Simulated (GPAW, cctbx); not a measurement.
# TaC under hydrostatic strain (PBE): the 111 structure factor

Question: how do the X-ray and electron structure factors of 111 follow the lattice constant, and does the bonding part keep its size?

TaC (Fm-3m, 8 atoms in the cube) is run at 7 fixed lattice constants; settings at the smallest: PBE, 600 eV, 12×12×12 k-points, Fermi–Dirac width 0.1 eV. All densities: GPAW, PBE, all-electron density rebuilt from PAW, static atoms, no spin–orbit coupling; “free” means superposed spherical PBE atoms. F and V are absolute values.

```csv
a (Å),d (Å),F free (e),F crystal (e),ΔF (e),V free (V),V crystal (V),Δρ at the bond midpoint (e/Å³)
4.3008,2.4831,231.79,230.30,-1.49,12.865,13.393,+0.02
4.4262,2.5555,233.09,231.60,-1.49,12.049,12.563,+0.02
4.4800,2.5865,233.63,232.14,-1.49,11.720,12.228,+0.03
4.5382,2.6201,234.20,232.71,-1.49,11.379,11.881,+0.03
4.5965,2.6538,234.75,233.26,-1.49,11.050,11.547,+0.03
4.6592,2.6900,235.34,233.84,-1.50,10.711,11.203,+0.03
```

**Problem.** Fit |V(111)| of the crystal against a and predict it at a = 4.3680 Å.

Take x = a − 4.5. Least squares by hand for |V| = A + B·x, n = 6: Σx = 0.00090, Σy = 72.8150, Σx² = 0.081643, Σxy = -0.4879. B = (nΣxy − ΣxΣy)/(nΣx² − (Σx)²) = -6.1103, A = (Σy − BΣx)/n = 12.1367. Residuals: +0.039, -0.025, -0.031, -0.022, 0.000, +0.039 V.

At x = -0.1320 the line gives 12.943 V.

A parabola through the same points has an x² coefficient of +2.1678 (r.m.s. residual 0.001, against 0.029 for the line) and gives 12.940 V.

The withheld run gives 12.939 V: the line misses by +0.004 and the parabola by +0.001 V, on a range of 2.190 V across the series. The line's close hit is chance: its residuals are curved and cross zero near this point. Its full row: a (Å) 4.3680, d (Å) 2.5219, F free (e) 232.50, F crystal (e) 231.01, ΔF (e) -1.49, V free (V) 12.418, V crystal (V) 12.939, Δρ at the bond midpoint (e/Å³) +0.02.

|V| falls by 0.274 V, or 2.2 %, for each per cent of expansion. The bonding part ΔF goes from -1.49 e at the smallest cell to -1.50 e at the largest, nearly constant. In V it is worth +4.1 to +4.6 %.

Measured cost of this study's runs, whether or not they are used above (TaC), on shared hosts:

| program | run | level | atoms | k-mesh | cutoff | hardware | runs | wall time |
| --- | --- | --- | --- | --- | --- | --- | --- | --- |
| GPAW | SCF and density | PBE | 2 | 12×12×12 | 600 eV | 4 MPI ranks of Arm Neoverse N1 | 3 | 20 to 28 s each |
| cctbx | structure factors | – | – | – | – | 1 thread of Arm Neoverse N1 | 7 | 0.42 to 0.54 s each |
| GPAW | SCF and density | PBE | 2 | 11×11×11 | 600 eV | 4 MPI ranks of Arm Neoverse N1 | 4 | 12 to 14 s each |

Each time is that of one step. Some steps read the files of earlier runs, which need not all be listed here.

[Logs are printed without paths, hosts, clocks, repeated set-up lines and the standing remarks that a program may print on its own settings, such as how far it seeks lower states.]
